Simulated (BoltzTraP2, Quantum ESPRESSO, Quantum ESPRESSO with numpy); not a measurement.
# Strain and the band edges of CsH (invented, NiAs type), part 2 of 2

Aim: how do the band edges of CsH (invented, NiAs type) move and split under small strains? The cell was relaxed beforehand at this level; its volume lies 5.4 % over that of the starting entry.

Quantum ESPRESSO 7.5; DFT PBEsol, scalar-relativistic, plane waves, PseudoDojo norm-conserving pseudopotentials.

So far. Step 6 (Ground state of the strained cell: uniform, -1 %): The run ends at a pressure of 0.34 GPa.

### 9. Strained cell: along x, +1 %

Input file bands.in:

```
&control
  verbosity = 'high'
   calculation = 'bands'
   prefix = 'x'
   outdir = './tmp'
   pseudo_dir = './pseudo'
/
&system
  nbnd = 17
   ibrav = 0
   nat = 4
   ntyp = 2
   ecutwfc = 72.0
   occupations = 'fixed'
/
&electrons
  diago_full_acc = .true.
  diago_thr_init = 1.0d-9
   conv_thr = 1.0d-10
   mixing_beta = 0.7
   electron_maxstep = 100
/
ATOMIC_SPECIES
 Cs    132.9055  Cs.upf
 H       1.0080  H.upf
CELL_PARAMETERS angstrom
     4.322657126    0.000000000    0.000000000
    -2.161328563    3.706466221    0.000000000
     0.000000000    0.000000000    7.678451730
ATOMIC_POSITIONS crystal
 Cs     0.000000000   0.000000000   0.000000000
 Cs     0.000000000   0.000000000   0.500000000
 H      0.334534359   0.669068718   0.250000000
 H      0.665465641   0.330931282   0.750000000
K_POINTS crystal
 7
   0.500000000  0.500000000  0.000000000 1
   0.000000000  0.500000000  0.000000000 1
   0.500000000  0.000000000  0.000000000 1
   0.000000000  0.000000000  0.000000000 1
   0.500000000  0.500000000  0.000000000 1
   0.000000000  0.500000000  0.000000000 1
   0.500000000  0.000000000  0.000000000 1
```

Launch:

```
$ OMP_NUM_THREADS=1 mpirun -n 4 pw.x -nk 4 -in bands.in > bands.out
```

Log:

```text
[banner, memory and clock lines left out]
Program PWSCF v.7.5

     Atomic positions and unit cell read from directory:
     ./tmp/x.save/

     Message from routine setup:
     using ibrav=0 with symmetry is DISCOURAGED, use correct ibrav instead

     G-vector sticks info

     bravais-lattice index     =            0
     lattice parameter (alat)  =       8.1686  a.u.
     unit-cell volume          =     830.1969 (a.u.)^3
     number of atoms/cell      =            4
     number of atomic types    =            2
     number of electrons       =        20.00
[...]
k = 0.0000 0.5831 0.0000 (  8562 PWs)   bands (ev):

   -17.8523 -17.7115  -5.3057  -5.2392  -4.9884  -4.5476  -4.3713  -3.9286
[...]
10.8590

          k = 0.5000 0.2916 0.0000 (  8568 PWs)   bands (ev):

[...]
10.7965

          k = 0.0000 0.0000 0.0000 (  8519 PWs)   bands (ev):

[...]
9.6255

     [... levels at further points cut ...]
          k = 0.5000 0.2916 0.0000 (  8568 PWs)   bands (ev):

   -17.8560 -17.7151  -5.2989  -5.2444  -4.9787  -4.5277  -4.3531  -3.9324
     2.3478   3.6667   5.6888   7.1093   7.5066   8.5320   8.9701  10.1506
    10.7965

     XML data file, pseudopotentials, collected wavefunctions
```

Wall time 5.6 s (4 MPI ranks of Arm Neoverse V2, shared host); peak memory 0.19 GiB; 22 s of CPU time.

From the highest filled level of the list; bands 1 to 10 are filled. Levels at the listed points:

```csv
k1,k2,k3,band 8 (eV),band 9 (eV),band 10 (eV),band 11 (eV),band 12 (eV),band 13 (eV)
0.5,0.5,0,-7.606,-1.326,-0.0069,2.015,3.436,3.833
0,0.5,0,-7.602,-1.321,0,2.013,3.422,3.844
0.5,0,0,-7.606,-1.326,-0.0069,2.015,3.436,3.833
0,0,0,-7.71,-1.872,-0.1435,2.445,3.439,4.793
0.5,0.5,0,-7.606,-1.326,-0.0069,2.015,3.436,3.833
0,0.5,0,-7.602,-1.321,0,2.013,3.422,3.844
0.5,0,0,-7.606,-1.326,-0.0069,2.015,3.436,3.833
```

### 10. Ground state of the strained cell: along x, -1 %

The same strain reversed: the difference of the two runs gives the linear term.

The cell differs from the one that the last finished run ended in (a 4.323 → 4.237 Å, b 4.291 → 4.269 Å, γ 120.2 → 119.8°).

Input file relax.in:

```
&control
   calculation = 'relax'
   prefix = 'x'
   outdir = './tmp'
   pseudo_dir = './pseudo'
   tprnfor = .true.
   tstress = .true.
   forc_conv_thr = 2.0d-05
   etot_conv_thr = 1.0d-07
   nstep = 40
/
&system
   ibrav = 0
   nat = 4
   ntyp = 2
   ecutwfc = 72.0
   occupations = 'fixed'
   nbnd = 12
/
&electrons
   conv_thr = 1.0d-10
   mixing_beta = 0.7
   electron_maxstep = 100
/
&ions
/
ATOMIC_SPECIES
 Cs    132.9055  Cs.upf
 H       1.0080  H.upf
CELL_PARAMETERS angstrom
     4.237059955    0.000000000    0.000000000
    -2.118529978    3.706466221    0.000000000
     0.000000000    0.000000000    7.678451730
ATOMIC_POSITIONS crystal
 Cs     0.000000000   0.000000000   0.000000000
 Cs     0.000000000   0.000000000   0.500000000
 H      0.333333333   0.666666667   0.250000000
 H      0.666666667   0.333333333   0.750000000
K_POINTS automatic
 6 6 4 0 0 0
```

Launch:

```
$ OMP_NUM_THREADS=1 mpirun -n 4 pw.x -nk 4 -in relax.in > relax.out
```

Log:

```text
[banner, memory and clock lines left out]
Program PWSCF v.7.5

     Message from routine setup:
     using ibrav=0 with symmetry is DISCOURAGED, use correct ibrav instead

     G-vector sticks info

     bravais-lattice index     =            0
     lattice parameter (alat)  =       8.0069  a.u.
     unit-cell volume          =     813.7573 (a.u.)^3
     number of atoms/cell      =            4
     number of atomic types    =            2
     number of electrons       =        20.00
[...]
bfgs converged in  11 scf cycles and  10 bfgs steps
     (criteria: energy <  1.0E-07 Ry, force <  2.0E-05 Ry/Bohr)

     End of BFGS Geometry Optimization

     Final energy             =     -95.8284963045 Ry

     File ./tmp/x.bfgs deleted, as requested
Begin final coordinates

ATOMIC_POSITIONS (crystal)
[...]
H                0.3320848180        0.6641696370        0.2500000000
H                0.6679151820        0.3358303630        0.7500000000
End final coordinates

     XML data file, charge density, pseudopotentials, collected wavefunctions
[key lines of the parts left out:]
!    total energy              =     -95.82849630 Ry
convergence has been achieved in   4 iterations
```

Wall time 1.8 min (4 MPI ranks); peak memory 0.19 GiB.

Relaxation path:

```csv
step,energy less that of the first step (eV),largest force (eV/Å)
1,0.0000,0.0079
2,0.0000,0.0078
3,0.0000,0.0076
4,0.0000,0.0074
5,0.0000,0.0070
6,0.0000,0.0065
7,0.0000,0.0058
8,0.0000,0.0046
9,-0.0001,0.0029
10,-0.0001,0.0002
11,-0.0001,0.0000
```

Final coordinates:

```cif
data_structure
_symmetry_space_group_name_H-M 'P 1'
_symmetry_Int_Tables_number 1
_cell_length_a 4.2371
_cell_length_b 4.2692
_cell_length_c 7.6785
_cell_angle_alpha 90.000
_cell_angle_beta 90.000
_cell_angle_gamma 119.751
_cell_volume 120.59
loop_
_atom_site_label
_atom_site_type_symbol
_atom_site_fract_x
_atom_site_fract_y
_atom_site_fract_z
_atom_site_occupancy
Cs1 Cs 0.00000 0.00000 0.00000 1
Cs2 Cs 0.00000 0.00000 0.50000 1
H3 H 0.33208 0.66417 0.25000 1
H4 H 0.66792 0.33583 0.75000 1
```

First to last step the energy falls by 0.000 eV; the largest move, 0.009 Å, is that of H4 and 1 other atom alike.

### 11. Strained cell: along x, -1 %

bands.in: that of step 9 with these lines changed.

```diff
@@ -26,4 +26,4 @@
 CELL_PARAMETERS angstrom
-     4.322657126    0.000000000    0.000000000
-    -2.161328563    3.706466221    0.000000000
+     4.237059955    0.000000000    0.000000000
+    -2.118529978    3.706466221    0.000000000
      0.000000000    0.000000000    7.678451730
@@ -32,4 +32,4 @@
  Cs     0.000000000   0.000000000   0.500000000
- H      0.334534359   0.669068718   0.250000000
- H      0.665465641   0.330931282   0.750000000
+ H      0.332084818   0.664169637   0.250000000
+ H      0.667915182   0.335830363   0.750000000
 K_POINTS crystal
```

Launch:

```
$ OMP_NUM_THREADS=1 mpirun -n 4 pw.x -nk 4 -in bands.in > bands.out
```

Log:

```text
[banner, memory and clock lines left out]
Program PWSCF v.7.5

     Atomic positions and unit cell read from directory:
     ./tmp/x.save/

     Message from routine setup:
     using ibrav=0 with symmetry is DISCOURAGED, use correct ibrav instead

     G-vector sticks info

     bravais-lattice index     =            0
     lattice parameter (alat)  =       8.0069  a.u.
     unit-cell volume          =     813.7573 (a.u.)^3
     number of atoms/cell      =            4
     number of atomic types    =            2
     number of electrons       =        20.00
[...]
k = 0.0000 0.5716 0.0000 (  8424 PWs)   bands (ev):

   -17.6922 -17.5514  -5.1767  -5.0824  -4.8571  -4.3489  -4.1757  -3.7629
[...]
11.0536

          k = 0.5000 0.2858 0.0000 (  8408 PWs)   bands (ev):

[...]
11.1175

          k = 0.0000 0.0000 0.0000 (  8415 PWs)   bands (ev):

[...]
9.8638

     [... levels at further points cut ...]
          k = 0.5000 0.2858 0.0000 (  8408 PWs)   bands (ev):

   -17.6880 -17.5473  -5.1859  -5.0754  -4.8682  -4.3704  -4.1955  -3.7586
     2.4629   3.8396   5.8163   7.2098   7.6812   8.6884   9.1684  10.2456
    11.1175

     XML data file, pseudopotentials, collected wavefunctions
```

Run time: 4.9 s. Hardware: 4 MPI ranks; peak memory 0.19 GiB.

From the highest filled level of the list; bands 1 to 10 are filled. Levels at the listed points:

```csv
k1,k2,k3,band 8 (eV),band 9 (eV),band 10 (eV),band 11 (eV),band 12 (eV),band 13 (eV)
0.5,0.5,0,-7.598,-1.377,0,1.977,3.37,3.841
0,0.5,0,-7.603,-1.382,-0.0065,1.98,3.385,3.828
0.5,0,0,-7.598,-1.377,0,1.977,3.37,3.841
0,0,0,-7.716,-1.914,-0.1456,2.42,3.397,4.808
0.5,0.5,0,-7.598,-1.377,0,1.977,3.37,3.841
0,0.5,0,-7.603,-1.382,-0.0065,1.98,3.385,3.828
0.5,0,0,-7.598,-1.377,0,1.977,3.37,3.841
```

### 12. Ground state of the strained cell: along z, +1 %

A stretch along z gives the potentials and stresses for that axis.

The cell differs from the one that the last finished run ended in (a 4.237 → 4.280 Å, b 4.269 → 4.280 Å, c 7.678 → 7.755 Å, γ 119.8 → 120.0°).

Input file scf.in:

```
&control
   calculation = 'scf'
   prefix = 'x'
   outdir = './tmp'
   pseudo_dir = './pseudo'
   tprnfor = .true.
   tstress = .true.
/
&system
   ibrav = 0
   nat = 4
   ntyp = 2
   ecutwfc = 72.0
   occupations = 'fixed'
   nbnd = 12
/
&electrons
   conv_thr = 1.0d-10
   mixing_beta = 0.7
   electron_maxstep = 100
/
ATOMIC_SPECIES
 Cs    132.9055  Cs.upf
 H       1.0080  H.upf
CELL_PARAMETERS angstrom
     4.279858540    0.000000000    0.000000000
    -2.139929270    3.706466221    0.000000000
     0.000000000    0.000000000    7.755236247
ATOMIC_POSITIONS crystal
 Cs     0.000000000   0.000000000   0.000000000
 Cs     0.000000000   0.000000000   0.500000000
 H      0.333333333   0.666666667   0.250000000
 H      0.666666667   0.333333333   0.750000000
K_POINTS automatic
 6 6 4 0 0 0
```

Launch:

```
$ OMP_NUM_THREADS=1 mpirun -n 4 pw.x -nk 4 -in scf.in > scf.out
```

Log:

```text
[banner, memory and clock lines left out]
Program PWSCF v.7.5

     Message from routine setup:
     using ibrav=0 with symmetry is DISCOURAGED, use correct ibrav instead

     G-vector sticks info

     bravais-lattice index     =            0
     lattice parameter (alat)  =       8.0878  a.u.
     unit-cell volume          =     830.1969 (a.u.)^3
     number of atoms/cell      =            4
     number of atomic types    =            2
     number of electrons       =        20.00
[...]
atom    4 type  2   force =     0.00000000    0.00000000    0.00000000

     Total force =     0.000000     Total SCF correction =     0.000000

     Computing stress (Cartesian axis) and pressure

          total   stress  (Ry/bohr**3)                   (kbar)     P=       -1.22
  -0.00000184  -0.00000000   0.00000000           -0.27       -0.00        0.00
  -0.00000000  -0.00000184   0.00000000           -0.00       -0.27        0.00
   0.00000000   0.00000000  -0.00002121            0.00        0.00       -3.12

     XML data file, charge density, pseudopotentials, collected wavefunctions
[key lines of the parts left out:]
!    total energy              =     -95.82846962 Ry
convergence has been achieved in  10 iterations
```

Run time: 13 s. Hardware: 4 MPI ranks; peak memory 0.19 GiB.

The run ends at a pressure of -0.12 GPa.

### 13. Strained cell: along z, +1 %

bands.in: that of step 11 with these lines changed.

```diff
@@ -26,5 +26,5 @@
 CELL_PARAMETERS angstrom
-     4.237059955    0.000000000    0.000000000
-    -2.118529978    3.706466221    0.000000000
-     0.000000000    0.000000000    7.678451730
+     4.279858540    0.000000000    0.000000000
+    -2.139929270    3.706466221    0.000000000
+     0.000000000    0.000000000    7.755236247
 ATOMIC_POSITIONS crystal
@@ -32,4 +32,4 @@
  Cs     0.000000000   0.000000000   0.500000000
- H      0.332084818   0.664169637   0.250000000
- H      0.667915182   0.335830363   0.750000000
+ H      0.333333333   0.666666667   0.250000000
+ H      0.666666667   0.333333333   0.750000000
 K_POINTS crystal
```

Launch:

```
$ OMP_NUM_THREADS=1 mpirun -n 4 pw.x -nk 4 -in bands.in > bands.out
```

Log:

```text
[banner, memory and clock lines left out]
Program PWSCF v.7.5

     Atomic positions and unit cell read from directory:
     ./tmp/x.save/

     Message from routine setup:
     using ibrav=0 with symmetry is DISCOURAGED, use correct ibrav instead

     G-vector sticks info

     bravais-lattice index     =            0
     lattice parameter (alat)  =       8.0878  a.u.
     unit-cell volume          =     830.1969 (a.u.)^3
     number of atoms/cell      =            4
     number of atomic types    =            2
     number of electrons       =        20.00
[...]
k = 0.0000 0.5774 0.0000 (  8600 PWs)   bands (ev):

   -17.8490 -17.7220  -5.3100  -5.1943  -5.0167  -4.5279  -4.3675  -3.9654
[...]
10.8391

          k = 0.5000 0.2887 0.0000 (  8600 PWs)   bands (ev):

[...]
10.8391

          k = 0.0000 0.0000 0.0000 (  8487 PWs)   bands (ev):

[...]
9.7459

     [... levels at further points cut ...]
          k = 0.5000 0.2887 0.0000 (  8600 PWs)   bands (ev):

   -17.8490 -17.7220  -5.3100  -5.1943  -5.0167  -4.5279  -4.3675  -3.9654
     2.3576   3.6726   5.6919   7.0528   7.5242   8.5772   8.9716  10.0112
    10.8391

     XML data file, pseudopotentials, collected wavefunctions
```

Run time: 4.8 s. Hardware: 4 MPI ranks; peak memory 0.19 GiB.

From the highest filled level of the list; bands 1 to 10 are filled. Levels at the listed points:

```csv
k1,k2,k3,band 8 (eV),band 9 (eV),band 10 (eV),band 11 (eV),band 12 (eV),band 13 (eV)
0.5,0.5,0,-7.638,-1.315,0,2.019,3.38,3.852
0,0.5,0,-7.638,-1.315,0,2.019,3.38,3.852
0.5,0,0,-7.638,-1.315,0,2.019,3.38,3.852
0,0,0,-7.75,-1.872,-0.1442,2.406,3.421,4.884
0.5,0.5,0,-7.638,-1.315,0,2.019,3.38,3.852
0,0.5,0,-7.638,-1.315,0,2.019,3.38,3.852
0.5,0,0,-7.638,-1.315,0,2.019,3.38,3.852
```

### 14. Ground state of the strained cell: along z, -1 %

The opposite sign, so that central differences cancel the even orders.

The cell differs from the one that the last finished run ended in (c 7.755 → 7.602 Å).

scf.in: that of step 12 with these lines changed.

```diff
@@ -27,3 +27,3 @@
     -2.139929270    3.706466221    0.000000000
-     0.000000000    0.000000000    7.755236247
+     0.000000000    0.000000000    7.601667213
 ATOMIC_POSITIONS crystal
```

Launch:

```
$ OMP_NUM_THREADS=1 mpirun -n 4 pw.x -nk 4 -in scf.in > scf.out
```

Log:

```text
[banner, memory and clock lines left out]
Program PWSCF v.7.5

     Message from routine setup:
     using ibrav=0 with symmetry is DISCOURAGED, use correct ibrav instead

     G-vector sticks info

     bravais-lattice index     =            0
     lattice parameter (alat)  =       8.0878  a.u.
     unit-cell volume          =     813.7573 (a.u.)^3
     number of atoms/cell      =            4
     number of atomic types    =            2
     number of electrons       =        20.00
[...]
atom    4 type  2   force =     0.00000000    0.00000000    0.00000000

     Total force =     0.000000     Total SCF correction =     0.000000

     Computing stress (Cartesian axis) and pressure

          total   stress  (Ry/bohr**3)                   (kbar)     P=        1.40
   0.00000226  -0.00000000   0.00000000            0.33       -0.00        0.00
  -0.00000000   0.00000226   0.00000000           -0.00        0.33        0.00
   0.00000000   0.00000000   0.00002407            0.00        0.00        3.54

     XML data file, charge density, pseudopotentials, collected wavefunctions
[key lines of the parts left out:]
!    total energy              =     -95.82844483 Ry
convergence has been achieved in   9 iterations
```

Run time: 12 s. Hardware: 4 MPI ranks; peak memory 0.19 GiB; 47 s of CPU time.

The run ends at a pressure of 0.14 GPa.

### 15. Strained cell: along z, -1 %

bands.in: that of step 13 with these lines changed.

```diff
@@ -28,3 +28,3 @@
     -2.139929270    3.706466221    0.000000000
-     0.000000000    0.000000000    7.755236247
+     0.000000000    0.000000000    7.601667213
 ATOMIC_POSITIONS crystal
```

Launch:

```
$ OMP_NUM_THREADS=1 mpirun -n 4 pw.x -nk 4 -in bands.in > bands.out
```

Log:

```text
[banner, memory and clock lines left out]
Program PWSCF v.7.5

     Atomic positions and unit cell read from directory:
     ./tmp/x.save/

     Message from routine setup:
     using ibrav=0 with symmetry is DISCOURAGED, use correct ibrav instead

     G-vector sticks info

     bravais-lattice index     =            0
     lattice parameter (alat)  =       8.0878  a.u.
     unit-cell volume          =     813.7573 (a.u.)^3
     number of atoms/cell      =            4
     number of atomic types    =            2
     number of electrons       =        20.00
[...]
k = 0.0000 0.5774 0.0000 (  8416 PWs)   bands (ev):

   -17.6961 -17.5400  -5.1782  -5.1247  -4.8278  -4.3711  -4.1807  -3.7227
[...]
11.0727

          k = 0.5000 0.2887 0.0000 (  8416 PWs)   bands (ev):

[...]
11.0727

          k = 0.0000 0.0000 0.0000 (  8307 PWs)   bands (ev):

[...]
9.7983

     [... levels at further points cut ...]
          k = 0.5000 0.2887 0.0000 (  8416 PWs)   bands (ev):

   -17.6961 -17.5400  -5.1782  -5.1247  -4.8278  -4.3711  -4.1807  -3.7227
     2.4527   3.8343   5.8135   7.2676   7.6640   8.6423   9.1667  10.3905
    11.0727

     XML data file, pseudopotentials, collected wavefunctions
```

Wall time 5.2 s (4 MPI ranks); peak memory 0.19 GiB; 21 s of CPU time.

From the highest filled level of the list; bands 1 to 10 are filled. Levels at the listed points:

```csv
k1,k2,k3,band 8 (eV),band 9 (eV),band 10 (eV),band 11 (eV),band 12 (eV),band 13 (eV)
0.5,0.5,0,-7.557,-1.382,0,1.979,3.433,3.83
0,0.5,0,-7.557,-1.382,0,1.979,3.433,3.83
0.5,0,0,-7.557,-1.382,0,1.979,3.433,3.83
0,0,0,-7.666,-1.909,-0.1398,2.466,3.421,4.837
0.5,0.5,0,-7.557,-1.382,0,1.979,3.433,3.83
0,0.5,0,-7.557,-1.382,0,1.979,3.433,3.83
0.5,0,0,-7.557,-1.382,0,1.979,3.433,3.83
```

### 16. Deformation potentials

Levels of different cells share no zero. Differences between bands need none; single edges are taken against the potential at the nuclei and a deep semicore band.

This step: DFT PBEsol, scalar-relativistic, plane waves, PseudoDojo norm-conserving pseudopotentials (Quantum ESPRESSO with numpy post-processing).

This step gave:

- modulus for uniform scaling (Voigt): 10.5 GPa
- conduction volume potential: 1.72 eV, from the deepest semicore band
- valence volume potential: -0.255 eV, from the deepest semicore band
- longitudinal constants: 17.4, 17.4, 33.3 GPa, along x, y and z of the run's Cartesian frame, ions relaxed
- effective acoustic potentials: 1.75, 0.33 eV, electrons and holes, as the scattering model takes them: the volume part, with a shear part where a uniaxial potential or b and d were obtained; below cubic symmetry the r.m.s. over the strain directions that were run, each counted once
- bulk modulus: 10.1 GPa
- volume deformation potential of the gap: 1.976 eV, dE_gap/dlnV
- pressure coefficient of the gap: -194.7 meV/GPa

Central differences at +-0.01; hydro per unit volume strain; mean over a degenerate set; potential at the nuclei: smooth potential under a Gaussian of 0.2 Å, mean over atoms; neither reference gives absolute potentials. Deformation, by row:

```csv
strain,band,point,kx (Å⁻¹),ky (Å⁻¹),kz (Å⁻¹),"dE/d(strain), from the electrostatic potential at the nuclei (eV)",the same from the deepest semicore band (eV),lowest branch less the mean (eV),highest branch less the mean (eV)
hydro,conduction,M,-0.734,0.424,0,1.815,1.72,-,-
hydro,conduction,Γ,0,0,0,-0.232,-0.326,-,-
hydro,valence,M,-0.734,0.424,0,-0.161,-0.255,-,-
xx,conduction,M,-0.734,0.424,0,1.739,1.75,-,-
xx,conduction,M,0,-0.848,0,1.474,1.484,-,-
xx,conduction,Γ,0,0,0,1.084,1.094,-,-
xx,valence,M,-0.734,0.424,0,-0.53,-0.52,-,-
xx,valence,M,0,-0.848,0,0.139,0.149,-,-
zz,conduction,M,-0.734,0.424,0,2.144,1.836,-,-
zz,conduction,Γ,0,0,0,-2.859,-3.166,-,-
zz,valence,M,-0.734,0.424,0,0.138,-0.169,-,-
```

One per cent more volume, by uniform scaling, moves the gap of 2.00 eV by +20 meV.

### 17. Summary of results

| Quantity | Value |
| --- | --- |
| modulus for uniform scaling (Voigt) | 10.5 GPa |
| conduction volume potential | 1.72 eV, from the deepest semicore band |
| valence volume potential | -0.255 eV, from the deepest semicore band |
| longitudinal constants | 17.4, 17.4, 33.3 GPa, along x, y and z of the run's Cartesian frame, ions relaxed |
| effective acoustic potentials | 1.75, 0.33 eV, electrons and holes, as the scattering model takes them: the volume part, with a shear part where a uniaxial potential or b and d were obtained; below cubic symmetry the r.m.s. over the strain directions that were run, each counted once |
| bulk modulus | 10.1 GPa |
| volume deformation potential of the gap | 1.976 eV, dE_gap/dlnV |
| pressure coefficient of the gap | -194.7 meV/GPa |

In words: The gap changes by 1.98 eV per unit of uniform volume strain, and by -195 meV per GPa of hydrostatic pressure. Uniform shrinking of the cell narrows the gap. Differences between bands need no reference. Shifts of a single edge depend on the reference, and neither one used here is absolute. Spin–orbit coupling is left out, which can shift and split bands of the heavier elements. The structure was built on a prototype and is not known to exist; its stability against other structures was not tested.

[Launcher and loader lines and one remark on files are left out of these logs.]

[Logs are printed without paths, hosts, clocks, repeated set-up lines and the standing remarks that a program may print on its own settings, such as how far it seeks lower states.]

[Hosts, paths, dates, database ids (printed as entryN), source tags and the programs' standing remarks are cut or masked in the printed files.]
